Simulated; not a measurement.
# 1T-TiTe2 under H-SiSi-H chair, AC: dipole of the cell against applied field, fitted and tested on a withheld row

System: 1T-TiTe2 under H-SiSi-H chair, AC, 2 Te, 1 Ti, 2 H and 2 Si in the cell. Cell as run: a = 3.742, b = 3.742, c = 28.119 Å, angles 90.0, 90.0, 120.0°, 7 atoms. From the study “Stack of 1T-TiTe2 under H-SiSi-H chair, shifted by two thirds of the diagonal in a perpendicular field”.

Method: plane-wave DFT, LDA, built-in PAW; response to a field along the normal, atoms held. The program's warnings: xc potential rough in thin density. There is no gap over 0.03 eV, with or without the field. The main runs have no spin polarisation; a magnetic state could lie lower and would change these results. The field series itself is without spin-orbit coupling.

Results; the value marked ? is withheld:

```tsv
applied field (V/Å)	dipole of the cell (e·Å)
-0.05	-0.0256
0	0.0115
0.05	0.0487
0.1	?
0.2	0.1610
0.3	0.2362
```

What dipole of the cell should the row at applied field = 0.1 V/Å hold? Fit a suitable law to the other rows.

**Law.** In a weak field the induced dipole is proportional to the field, so the points should lie on a straight line whose intercept is the permanent dipole. In symbols, p = c0 + c1 F, with dipole of the cell in e·Å.

**Fit.** Least squares on 5 rows: the means are 0.1 for F and 0.08636 for the value; the sums about the means are Sxx = 0.085 and Sxy = 0.063595. So c1 = Sxy/Sxx = 0.748176 and c0 = 0.08636 − c1 × 0.1 = 0.011542.

```tsv
applied field (V/Å)	computed	fit	computed − fit
-0.05	-0.0256	-0.02587	0.00027
0	0.0115	0.01154	-0.00004
0.05	0.0487	0.04895	-0.00025
0.2	0.1610	0.16118	-0.00018
0.3	0.2362	0.23599	0.00021
```

The slope, 0.748 e Å²/V, is the response of the cell; times 14.40 eV Å it is a polarisability volume α of 10.8 Å³. Over the cell's area of 12.13 Å², 4πα/A = 11.2 Å, which in a slab model is d (1 − 1/ε).

**Prediction.** At applied field = 0.1 V/Å the law predicts 0.08636 e·Å. The computed value is 0.0861 e·Å, 0.00026 below the prediction (0.3 % of it). The row lies between fitted rows, so this is an interpolation. The miss is 1.3 times the rms residual of the fit, 0.00020.

Wall times in the study that this comes from, which may hold more runs than are used here (LDA, TiSi2Te2H2, 7 atoms, k-mesh 18×18×1, cutoff 420 eV), all on 4 threads of Intel Xeon Platinum 8488C (Sapphire Rapids), shared host:

| run | runs | wall time |
| --- | --- | --- |
| SCF, bands and DOS | 2 | 35 to 37 s each |
| SCF and bands | 4 | 15 to 16 s each |

[Logs are printed without paths, hosts, clocks, repeated set-up lines and the standing remarks that a program may print on its own settings, such as how far it seeks lower states.]

[Hosts, paths, dates, database ids (printed as entryN), source tags and the programs' standing remarks are cut or masked in the printed files.]

[Maps of the electrostatic potential energy from the program leave out the sawtooth potential of an applied field or a dipole correction, so their vacuum need not be flat; planar profiles and work functions include it.]
